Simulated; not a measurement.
# Cu(111) / 5.5 Å vacuum / Rh(111): current against voltage

Aim: the current through Cu(111) / 5.5 Å vacuum / Rh(111) against voltage, with the density solved under bias.

Program: an electronic-structure code. Level of theory: plane-wave DFT, PBE, PAW files; density and current solved under bias between two reservoirs (Landauer), atoms on ideal sites; PAW set soft_1. Results are calculated unless marked as measured.

## Step 1: Starting point

The cell holds 23 atoms: 12 Cu and 11 Rh. Its edges and angles: a = 2.556 Å, b = 2.556 Å, c = 66.760 Å, α = 90.0°, β = 90.0°, γ = 120.0°. It derives from Cu and Rh. Regions: left lead, 12 atoms (12 Cu); right lead, 11 atoms (11 Rh). Vacuum lies along c.

## Step 2: The bias sweep

The density is solved on a 9×9 mesh with one point along the slab's normal, since vacuum closes the cell; the transmission takes a finer 20×20 mesh, because tunnelling weighs small parts of the zone. The current is taken at 300 K, and the energy step of 0.036 eV resolves that Fermi function; the density is filled with the wider smearing of 0.1 eV, which the coarser mesh needs. The outer part of each lead acts as a reservoir. Both signs of the bias are run because the two electrodes differ.

.

File input.yaml:

```yaml
crystal:
  lattice:
    - [2.5561627297, 0.0, 0.0]
    - [-1.2780813649, 2.2137018601, 0.0]
    - [0.0, 0.0, 66.7602808112]
  atoms:
    - { symbol: Cu, position: [0.0, 0.0, 0.1048527645] }
    - { symbol: Cu, position: [0.3333333333, 0.6666666667, 0.1361153371] }
    - { symbol: Cu, position: [0.6666666667, 0.3333333333, 0.1673779098] }
    - { symbol: Cu, position: [0.0, 0.0, 0.1986404824] }
    - { symbol: Cu, position: [0.3333333333, 0.6666666667, 0.2299030551] }
    - { symbol: Cu, position: [0.6666666667, 0.3333333333, 0.2611656277] }
    - { symbol: Cu, position: [0.0, 0.0, 0.2924282004] }
    - { symbol: Cu, position: [0.3333333333, 0.6666666667, 0.323690773] }
    - { symbol: Cu, position: [0.6666666667, 0.3333333333, 0.3549533457] }
    - { symbol: Cu, position: [0.0, 0.0, 0.3862159183] }
    - { symbol: Cu, position: [0.3333333333, 0.6666666667, 0.417478491] }
    - { symbol: Cu, position: [0.6666666667, 0.3333333333, 0.4487410636] }
    - { symbol: Rh, position: [0.3333333333, 0.6666666667, 0.5311253786] }
    - { symbol: Rh, position: [0.6666666667, 0.3333333333, 0.5675275643] }
    - { symbol: Rh, position: [0.0, 0.0, 0.60392975] }
    - { symbol: Rh, position: [0.3333333333, 0.6666666667, 0.6403319357] }
    - { symbol: Rh, position: [0.6666666667, 0.3333333333, 0.6767341214] }
    - { symbol: Rh, position: [0.0, 0.0, 0.7131363071] }
    - { symbol: Rh, position: [0.3333333333, 0.6666666667, 0.7495384928] }
    - { symbol: Rh, position: [0.6666666667, 0.3333333333, 0.7859406784] }
    - { symbol: Rh, position: [0.0, 0.0, 0.8223428641] }
    - { symbol: Rh, position: [0.3333333333, 0.6666666667, 0.8587450498] }
    - { symbol: Rh, position: [0.6666666667, 0.3333333333, 0.8951472355] }
kpoints:
  mp_grid: { grid: [9, 9, 1] }
hamiltonian:
  xc: pbe
  pseudopotentials: { kind: paw, paw: { folder: soft_1 } }
scf:
  occupations: { method: fermi_dirac, width: 0.1 }
  max_iter: 80
output:
  current_voltage:
    leads: [[5, 6], [16, 17]]
    bias: [0.8, -0.8, 1.6, -1.6]
    kmesh: [20, 20]
    de: 0.036
    electrode_ends: [11, 12]
  write_potential: true
  write_density: true
  volumetric_format: npy
  elf: true
```

Command:

```console
dft run input.yaml --threads 8 --pin off --max-ram 15360MiB --backend cpu --events-out ev --progress --plain --runs-dir out
```

Numbers of over 12 decimals in the logs are rounded to 6 here.

Log:

```text
Engine: dft, x86_64-unknown-linux-gnu
Pseudopotentials: kind: paw
Pseudopotential: Cu, paw, valence charge 19, recommended cutoff 420 eV (normal), soft_1/Cu.paw
Pseudopotential: Rh, paw, valence charge 17, recommended cutoff 420 eV (normal), soft_1/Rh.paw
Functional definition: PBE
  parameter kappa = 0.804
  parameter beta = 0.066725
  exchange = pbe_x(kappa = kappa, mu = beta*pi^2/3)
  correlation = pbe_c(beta = beta)
Crystal: 23 atoms, lattice volume = 377.769 Å³
Basis set: ecut = 420 eV, 7525 PW (Γ)
Bands: 249, of which v1, the nominal top of the filled ones, is band 208 counted from 1 (207 counted from 0)
Symmetry: 6 space group operations
Space group: P3m1 (ITA 156), of the structure as read, at distance tolerance 7.2e-5 Å
k-points: 12 of 81 (time reversal used)
Non-local potential: Cu, projectors of the file, l = 0: 3, l = 1: 2, l = 2: 3, l = 3: 1
Non-local potential: Rh, projectors of the file, l = 0: 3, l = 1: 2, l = 2: 2, l = 3: 1
PAW form: soft (Blöchl's): semilocal exchange-correlation on the pseudo side does not see the compensation charge
PAW one-centre angular grid: Cu, 590 points (default); XC on 64 Gauss nodes
PAW one-centre angular grid: Rh, 590 points (default); XC on 64 Gauss nodes
Initial wavefunctions: pseudopotential atomic-orbital guess
Functional: x = pbe(κ = 0.804, μ = 0.219515), c = pbe(β = 0.066725)
SCF iter   1: F=—  HF=-149952.688452 eV  |F-HF|=—  |Δ(HF+E_count)|=         —  Δρ=3.50e-1  dr2=1.85e4  ethr=3.10e-3  ⟨swp⟩=5.8  Hψ=10916  notcnv=0  defer=75
preconditioner: auto → LDOS  [metal: Δε(μ)=0.005 eV  Ē_g=7.469 eV  σ=0.100 eV  W_gap=0.01  n_scr=58 (ndim 8)  ℏωp=29.0 eV  f_vac=0.210  D(μ)=51.07/eV (n_scr^D=692)  β→1.0]
SCF iter   2: F=—  HF=-150031.292941 eV  |F-HF|=—  |Δ(HF+E_count)|=    7.86e1  Δρ=3.29e-1  dr2=1.16e4  ethr=3.10e-3  ⟨swp⟩=3.9  Hψ=8465  notcnv=0  defer=212
SCF iter   3: F=—  HF=-149972.797127 eV  |F-HF|=—  |Δ(HF+E_count)|=    5.85e1  Δρ=2.70e-1  dr2=3.85e4  ethr=3.10e-3  ⟨swp⟩=3.7  Hψ=7083  notcnv=0  defer=289  recentre
SCF iter   4: F=—  HF=-149983.639363 eV  |F-HF|=—  |Δ(HF+E_count)|=    1.08e1  Δρ=2.50e-1  dr2=5.27e3  ethr=3.10e-3  ⟨swp⟩=2.7  Hψ=6280  notcnv=0  defer=251
SCF iter   5: F=—  HF=-149933.882834 eV  |F-HF|=—  |Δ(HF+E_count)|=    4.98e1  Δρ=7.36e-2  dr2=9.18e2  ethr=3.10e-3  ⟨swp⟩=4.0  Hψ=7766  notcnv=0  defer=262
SCF iter   6: F=—  HF=-149930.875836 eV  |F-HF|=—  |Δ(HF+E_count)|=    3.01e0  Δρ=6.09e-2  dr2=3.97e2  ethr=3.10e-3  ⟨swp⟩=2.1  Hψ=4852  notcnv=0  defer=225
SCF iter   7: F=—  HF=-149930.480894 eV  |F-HF|=—  |Δ(HF+E_count)|=   3.95e-1  Δρ=3.85e-2  dr2=5.59e2  ethr=3.10e-3  ⟨swp⟩=2.2  Hψ=3876  notcnv=0  defer=219
SCF iter   8: F=—  HF=-149930.350791 eV  |F-HF|=—  |Δ(HF+E_count)|=   1.30e-1  Δρ=3.78e-2  dr2=3.90e2  ethr=3.10e-3  ⟨swp⟩=1.2  Hψ=2771  notcnv=0  defer=219
SCF iter   9: F=—  HF=-149929.957780 eV  |F-HF|=—  |Δ(HF+E_count)|=   3.93e-1  Δρ=2.28e-2  dr2=9.05e1  ethr=3.10e-3  ⟨swp⟩=1.6  Hψ=3066  notcnv=0  defer=218
SCF iter  10: F=—  HF=-149929.798064 eV  |F-HF|=—  |Δ(HF+E_count)|=   1.60e-1  Δρ=1.18e-2  dr2=3.17e1  ethr=3.10e-3  ⟨swp⟩=1.2  Hψ=3177  notcnv=0  defer=215
SCF iter  11: F=—  HF=-149929.727518 eV  |F-HF|=—  |Δ(HF+E_count)|=   7.05e-2  Δρ=5.40e-3  dr2=6.54e0  ethr=3.10e-3  ⟨swp⟩=1.2  Hψ=2897  notcnv=0  defer=215
SCF iter  12: F=—  HF=-149929.704058 eV  |F-HF|=—  |Δ(HF+E_count)|=   2.35e-2  Δρ=1.38e-3  dr2=1.40e-1  ethr=1.58e-3  ⟨swp⟩=1.8  Hψ=3190  notcnv=0  defer=218
SCF iter  13: F=—  HF=-149929.701679 eV  |F-HF|=—  |Δ(HF+E_count)|=   2.38e-3  Δρ=7.28e-4  dr2=6.81e-3  ethr=3.37e-5  ⟨swp⟩=1.7  Hψ=3613  notcnv=0  defer=223
SCF iter  14: F=—  HF=-149929.701646 eV  |F-HF|=—  |Δ(HF+E_count)|=   3.30e-5  Δρ=2.94e-4  dr2=2.67e-3  ethr=1.64e-6  ⟨swp⟩=2.0  Hψ=3792  notcnv=0  defer=223
SCF iter  15: F=—  HF=-149929.701702 eV  |F-HF|=—  |Δ(HF+E_count)|=   5.56e-5  Δρ=1.29e-4  dr2=1.06e-3  ethr=6.44e-7  ⟨swp⟩=1.5  Hψ=2783  notcnv=0  defer=223
SCF iter  16: F=—  HF=-149929.701716 eV  |F-HF|=—  |Δ(HF+E_count)|=   1.40e-5  Δρ=9.44e-5  dr2=8.41e-4  ethr=2.56e-7  ⟨swp⟩=1.4  Hψ=3088  notcnv=0  defer=223
SCF iter  17: F=—  HF=-149929.701725 eV  |F-HF|=—  |Δ(HF+E_count)|=   9.41e-6  Δρ=1.96e-5  dr2=8.24e-6  ethr=2.03e-7  ⟨swp⟩=1.2  Hψ=2776  notcnv=0  defer=223
SCF iter  18: F=—  HF=-149929.701463 eV  |F-HF|=—  |Δ(HF+E_count)|=   2.62e-4  Δρ=8.57e-6  dr2=6.38e-7  ethr=1.98e-9  ⟨swp⟩=2.0  Hψ=4102  notcnv=0  defer=223
SCF iter  19: F=—  HF=-149929.701463 eV  |F-HF|=—  |Δ(HF+E_count)|=   2.75e-7  Δρ=1.32e-5  dr2=6.05e-7  ethr=1.54e-10  ⟨swp⟩=2.1  Hψ=5310  notcnv=0  defer=223
SCF iter  20: F=-149929.701463 eV  HF=-149929.701463 eV  |F-HF|=6.20e-8  |Δ(HF+E_count)|=   4.80e-8  Δρ=4.02e-6  dr2=6.14e-8  ethr=2.41e-11  ⟨swp⟩=11.0  Hψ=13605  notcnv=0
SCF 1 converged in 20 iterations: F = -149929.701463 eV  dr2 = 6.14e-8
  greatest PAW one-centre occupation: 1.000 electrons in one spin orbital (limit 2), on the Rh atom at site 15 (counted from 0), in its partial waves of l = 0
bias +0 V, iteration  1: dr2 4.74e-2 eV, mean Fermi level 14.0063 eV
bias +0 V, iteration  2: dr2 1.07e-2 eV, mean Fermi level 14.0052 eV
bias +0 V, iteration  3: dr2 3.32e-3 eV, mean Fermi level 14.0064 eV
bias +0 V, iteration  4: dr2 1.33e-4 eV, mean Fermi level 14.0071 eV
bias +0 V, iteration  5: dr2 1.44e-5 eV, mean Fermi level 14.0082 eV
bias +0 V, iteration  6: dr2 7.44e-6 eV, mean Fermi level 14.0086 eV
bias +0 V, iteration  7: dr2 1.82e-6 eV, mean Fermi level 14.0088 eV
bias +0 V, iteration  8: dr2 3.92e-7 eV, mean Fermi level 14.0090 eV
bias +0 V, iteration  9: dr2 3.88e-8 eV, mean Fermi level 14.0091 eV
bias +0.8 V, iteration  1: dr2 6.52e2 eV, mean Fermi level 14.2720 eV
bias +0.8 V, iteration  2: dr2 1.09e2 eV, mean Fermi level 14.1235 eV
bias +0.8 V, iteration  3: dr2 4.36e0 eV, mean Fermi level 14.0420 eV
bias +0.8 V, iteration  4: dr2 3.13e-1 eV, mean Fermi level 14.0203 eV
bias +0.8 V, iteration  5: dr2 1.60e-2 eV, mean Fermi level 14.0184 eV
bias +0.8 V, iteration  6: dr2 3.88e-3 eV, mean Fermi level 14.0176 eV
bias +0.8 V, iteration  7: dr2 1.33e-3 eV, mean Fermi level 14.0187 eV
bias +0.8 V, iteration  8: dr2 5.33e-4 eV, mean Fermi level 14.0199 eV
bias +0.8 V, iteration  9: dr2 8.24e-5 eV, mean Fermi level 14.0195 eV
bias +0.8 V, iteration 10: dr2 1.84e-5 eV, mean Fermi level 14.0194 eV
bias +0.8 V, iteration 11: dr2 1.15e-6 eV, mean Fermi level 14.0193 eV
bias +0.8 V, iteration 12: dr2 8.26e-7 eV, mean Fermi level 14.0193 eV
bias +0.8 V, iteration 13: dr2 4.54e-7 eV, mean Fermi level 14.0193 eV
bias +0.8 V, iteration 14: dr2 5.26e-8 eV, mean Fermi level 14.0193 eV
bias -0.8 V, iteration  1: dr2 1.83e-1 eV, mean Fermi level 13.9970 eV
[...]
bias -1.6 V, iteration  4: dr2 1.19e-3 eV, mean Fermi level 13.9757 eV
bias -1.6 V, iteration  5: dr2 3.69e-4 eV, mean Fermi level 13.9746 eV
bias -1.6 V, iteration  6: dr2 4.32e-5 eV, mean Fermi level 13.9748 eV
bias -1.6 V, iteration  7: dr2 4.71e-6 eV, mean Fermi level 13.9748 eV
bias -1.6 V, iteration  8: dr2 4.58e-7 eV, mean Fermi level 13.9748 eV
bias -1.6 V, iteration  9: dr2 3.71e-7 eV, mean Fermi level 13.9748 eV
bias -1.6 V, iteration 10: dr2 2.54e-7 eV, mean Fermi level 13.9748 eV
bias -1.6 V, iteration 11: dr2 4.44e-8 eV, mean Fermi level 13.9748 eV
transmission: 160 of 1584 steps passed
transmission: 319 of 1584 steps passed
[...]
transmission: 1628 of 1628 steps passed
WARN: The output density's exchange-correlation potential varies sharply where the density is thin. Do not read a vacuum level from v_tot or v_xc, or from such a field of the output density. On a cell that repeats whose density bears no net charge and no dipole along the vacuum's axis use v_es (v_loc + v_h of the components); under efield.dipole_correction with no amplitude use v_es + v_field, which holds any externa [...]
SCF converged after 20 iterations
Free energy (F): -149929.701463 eV
Harris-Foulkes:  -149929.701463 eV  (|F-HF|=6.20e-8)
Internal energy: -149929.014905 eV  (E = F + TS)
E sigma→0 (E₀):  -149929.358184 eV
Entropy (-TS):   -0.686558 eV (-29.850 meV/atom)
Fermi energy:    14.004720 eV
--- Per-component energies (eV) ---
  E_band       = -7426.201756
  E_kinetic    = 9063.683354
  E_local      = -993095.852968  (includes V_loc(G=0)·N_el)
  E_nonlocal   = 13971.751199
  E_hartree    = 489290.149737
  E_xc         = -3047.258963
  E_vxc        = -3853.890453  (∫ρ·V_xc dr)
  E_paw        = -61426.038274  (= ΣΔE_a)
  E_vpaw       = -12092.145302  (= ΣTr[D̂ρ^β])
  E_aug_tail   = 0.013071  (compensation charges beyond the density's cutoff)
  E_ewald      = 395314.537940
  E_smearing   = -0.686558  (= −TS)
  E_closure    = -0.000000  (closes the sum)
  Σ components = -149929.701463   (vs F -149929.701463, Δ=0.00e0)
--- Band table (eV; the first three rows and the last of 12) ---
  k-point 0: bands = [... 204 lower, 12.4084, 13.0598, 13.3673, 13.4407, 13.4544, 13.4544, 13.4871, 13.4871, ... 37 higher]
  k-point 1: bands = [... 204 lower, 12.8206, 12.8431, 12.9774, 12.9997, 13.1002, 13.1994, 13.2750, 13.2829, ... 37 higher]
  k-point 2: bands = [... 204 lower, 12.7241, 12.7628, 12.8773, 12.8910, 12.9411, 13.0099, 13.1636, 13.3343, ... 37 higher]
  k-point 11: bands = [... 204 lower, 14.1309, 14.1509, 14.1509, 17.2007, 17.2056, 17.2057, 17.2846, 17.3012, ... 37 higher]
--- Current–voltage curve ---
  leads      : [5, 6] from 7.00 to 29.96 and [16, 17] from 35.46 to 59.76 Å, reservoirs outside 21.61 and 44.30
  electrodes : end at 29.96 and 35.46 Å
  density    : 262 bands, filled at a thermal energy of 1.000e-1 eV; current at 300 K
  bias (V)   current (A)   every other point   every other energy   edges, levels   drop (V)   electrons moved   misfit (meV)   iterations
        +0      0.0000e0            0.0000e0             0.0000e0        0.0000e0     +0.000            0.00e0           41.6   9
      +0.8     5.8091e-7           6.5017e-7            5.8099e-7      4.7229e-10     +0.790           8.14e-3           42.4   14
      -0.8    -5.0288e-7          -4.7113e-7           -5.0377e-7      6.2666e-11     -0.780          -7.47e-3           43.6   10
      +1.6     1.3267e-6           1.3998e-6            1.3268e-6      4.0806e-10     +1.580           1.82e-2           43.5   19
      -1.6    -8.3411e-7          -8.6544e-7           -8.3469e-7      2.3427e-10     -1.566          -1.49e-2           43.8   11
  At 0 V the conductance is 7.2269e-7 S, 1.2772e13 S/m².
```

Wall time 4.9 min (8 threads of Intel Xeon Platinum 8375C at 2.90GHz (Ice Lake), shared host); peak memory 4.5 GiB.

Reading the cycles: dr2 is the Hartree energy of the density residual (eV), the measure of convergence; HF is the Harris–Foulkes estimate of the energy, which meets the free energy F at convergence.

This step gave:

- free energy: -149929.7015 eV
- energy at zero smearing: -149929.3582 eV
- Fermi energy: 14.00 eV
- conductance at 0 V: 1.28e13 S/m²
- conductance at 0 V per cell: 0.009327 G₀
- current at 0.8 V: 5.81e-7 A
- voltage drop at 0.8 V: 0.7900 V
- current at -0.8 V: -5.03e-7 A
- voltage drop at -0.8 V: -0.7799 V
- current at 1.6 V: 1.33e-6 A
- voltage drop at 1.6 V: 1.580 V
- current at -1.6 V: -8.34e-7 A
- voltage drop at -1.6 V: -1.566 V
- cell area: 5.659 Å²
- I/V at the lowest positive bias, per cell: 0.009372 G₀

Cell area 5.659 Å². The current through one cell, I by bias:

```tsv
bias (V)	current through one cell, I (μA)
-1.60	-0.834
-0.80	-0.503
0.00	0
0.80	0.581
1.60	1.33
```

Curves for up to five of the biases; the window between the two Fermi levels is ±V/2. Transmission per spin, zone mean against energy, zero at the mean Fermi level; read off at these points:

```tsv
energy (eV)	0 V	0.8 V	-0.8 V	1.6 V	-1.6 V
-1.080	-	-	-	0.0119	0.0121
-0.972	-	-	-	0.0105	0.00250
-0.864	-	-	-	0.00959	0.00276
-0.756	-	-	-	0.00642	0.00363
-0.648	-	0.00728	0.00421	0.00693	0.00412
-0.540	-	0.00792	0.00776	0.00696	0.00469
-0.432	-	0.00818	0.00694	0.00722	0.00481
-0.324	-	0.00859	0.00724	0.00736	0.00506
-0.216	0.00858	0.00866	0.00728	0.00841	0.00555
-0.108	0.00886	0.00856	0.00773	0.00966	0.00698
0.000	0.00945	0.00927	0.00835	0.0105	0.00730
0.108	0.00980	0.00971	0.00846	0.0102	0.00772
0.216	0.0103	0.00974	0.00837	0.0113	0.00770
0.324	-	0.0108	0.00872	0.0129	0.00825
0.432	-	0.0104	0.00947	0.0144	0.00878
0.540	-	0.0117	0.00969	0.0160	0.00798
0.648	-	0.0130	0.00968	0.0152	0.00820
0.756	-	-	-	0.0168	0.00873
0.864	-	-	-	0.0157	0.00960
0.972	-	-	-	0.0180	0.00883
1.080	-	-	-	0.0209	0.00850
```

The open channels of the leads at 0 V, zone mean by energy, zero at the Fermi level:

```tsv
energy (eV)	channels left	channels right
-0.288	0.802	1.74
-0.252	0.802	1.66
-0.216	0.802	1.68
-0.180	0.818	1.68
-0.144	0.802	1.71
-0.108	0.802	1.71
-0.072	0.802	1.63
-0.036	0.802	1.58
0.000	0.802	1.64
0.036	0.787	1.72
0.072	0.787	1.7
0.108	0.787	1.67
0.144	0.787	1.73
0.180	0.787	1.62
0.216	0.787	1.52
0.252	0.787	1.43
0.288	0.787	1.39
```

The Hartree potential energy less that at 0 V, planar mean by z:

```tsv
z (Å)	0.8 V (eV)	-0.8 V (eV)	1.6 V (eV)	-1.6 V (eV)
0	0.0054	-0.0138	0.0111	-0.0176
5	0.370	-0.375	0.739	-0.744
10	0.409	-0.418	0.819	-0.827
15	0.407	-0.416	0.814	-0.828
20	0.401	-0.405	0.803	-0.808
25	0.401	-0.393	0.805	-0.792
30	0.401	-0.380	0.811	-0.772
35	-0.380	0.379	-0.774	0.732
40	-0.388	0.377	-0.777	0.759
45	-0.388	0.377	-0.775	0.762
50	-0.389	0.378	-0.778	0.765
55	-0.390	0.379	-0.779	0.766
60	-0.390	0.379	-0.780	0.767
65	-0.125	0.117	-0.251	0.244
```

Electrostatic potential energy in the ca plane at fractional y = 0.333, with atoms of Cu and Rh within 0.2 Å of it. With pseudopotentials it is smooth inside the atoms' cores, unlike the true potential.

Ten even steps from '0' (-49 eV) to '9' (19 eV), each cell a mean:
```
99888999888986336899999999998878997411589987
89999999999983003799999999999989996100279998
89999999999972002799999999999999995000179999
89999999999984103899999999999888996200279988
99888999888997447999999999998768998523689877
98767898667999889999999999997546899877899864
98656898657899999999999999997436899888999853
98767898767998878999999999997557899866899864
```
Columns run along c (16.0 Å, from fractional 0.37 to 0.61 of the cell; values clipped at the 3rd and 97th percentile), rows up along a (2.6 Å). Atoms in or near the plane, at fractional coordinates: Cu at (0.45, 0.67), Rh at (0.57, 0.67).

ELF in the ca plane at fractional y = 0.333, with atoms of Cu and Rh within 0.2 Å of it. It is the smooth field of the valence electrons, not physical close to the nuclei.

Ten even steps from '0' (0.00) to '9' (0.74), each cell a mean:
```
23222232222222222211000001233332323677533333
23332233333322452111000001233333324899732333
23333333333322782111000001233333324899732333
23322232223322342111000001233333324799733333
22222232222222222211000001233433233566423233
32222222222222222221000001224554222333322345
32222222222233223321000001224564322333332356
32222222222222222221000001223454232344322345
```
Columns run along c (16.0 Å, from fractional 0.37 to 0.61 of the cell), rows up along a (2.6 Å). Atoms in or near the plane, at fractional coordinates: Cu at (0.45, 0.67), Rh at (0.57, 0.67).

Valence density in the ca plane at fractional y = 0.333, with atoms of Cu and Rh within 0.2 Å of it. It is the smooth field of the valence electrons, not physical close to the nuclei.

Values in e/Å³, 5 rows by 16 columns, each cell a mean:
```
 0  0  0  0  1  8  0  0  0  0  0  0  1  6  1  1
 0  0  0  0  1 32  1  0  0  0  0  0  2 11  1  0
 0  0  0  0  1  7  0  0  0  0  0  0  1  5  1  1
 0  1  0  1  0  0  0  0  0  0  1  1  0  1  0  1
 0  1  0  1  0  0  0  0  0  0  1  1  0  1  0  1
```
Columns run along c (16.0 Å, from fractional 0.37 to 0.61 of the cell), rows up along a (2.6 Å). Atoms in or near the plane, at fractional coordinates: Cu at (0.45, 0.67), Rh at (0.57, 0.67).

The biased cycles converged, and the potential of a lead differs from one period to the next by at most 44 meV, within some hundredths of an eV as wanted.

By hand: at 1.6 V the transmission averages 0.0107 per spin between −V/2 and V/2, so I ≈ G0 T V = 7.748×10⁻⁵ S × 0.0107 × 1.6 V = 1.3e-6 A, against 1.3e-6 A from the program's sum.

## Step 3: Slope of the curve

g

This step: plane-wave DFT, PBE, PAW files; density and current solved under bias between two reservoirs (Landauer), differences of the sweep; PAW set soft_1.

dI/dV by differences against bias:

```tsv
bias (V)	dI/dV by differences (G0 a cell)
-1.200	0.00534
-0.400	0.00811
0.400	0.00937
1.200	0.0120
```

Rectification, by row:

```tsv
|V| (V)	I(+V) / |I(-V)|
0.8	1.155
1.6	1.591
```

## Step 4: Results

```json
{"conductance at 0 V": "1.3e13 S/m²", "current density at -1.6 V": "-1.47e13 A/m²", "current density at -0.8 V": "-8.89e12 A/m²", "current density at 0.8 V": "1.03e13 A/m²", "current density at 1.6 V": "2.34e13 A/m²", "voltage drop at 1.6 V": "1.58 V"}
```

What this shows: The junction passes 2.3e13 A/m² at 1.6 V and has a conductance of 1.3e13 S/m² at 0 V. With 0.0093 G0 per surface cell the junction is in the tunnelling regime. 98.8 % of the bias falls between the cuts in the two leads at 1.6 V, the rest at the reservoirs. From 0.8 to 1.6 V in size, I/V changes by a factor of 1.1 on the positive branch (near linear) and 0.83 on the negative one (sublinear). At ±1.6 V the current is 1.6 times larger when the lower lead has the higher Fermi level, and the half mesh gives the same sense (1.6). On every other k-point the current differs by up to 12 % (at 0.8 V), so the mesh isn't converged. Rh(111) is compressed by 4.9 % in plane to fit Cu(111), at its own atomic volume.

[Logs are printed without paths, hosts, clocks, repeated set-up lines and the standing remarks that a program may print on its own settings, such as how far it seeks lower states.]

[Hosts, paths, dates, database ids (printed as entryN), source tags and the programs' standing remarks are cut or masked in the printed files.]
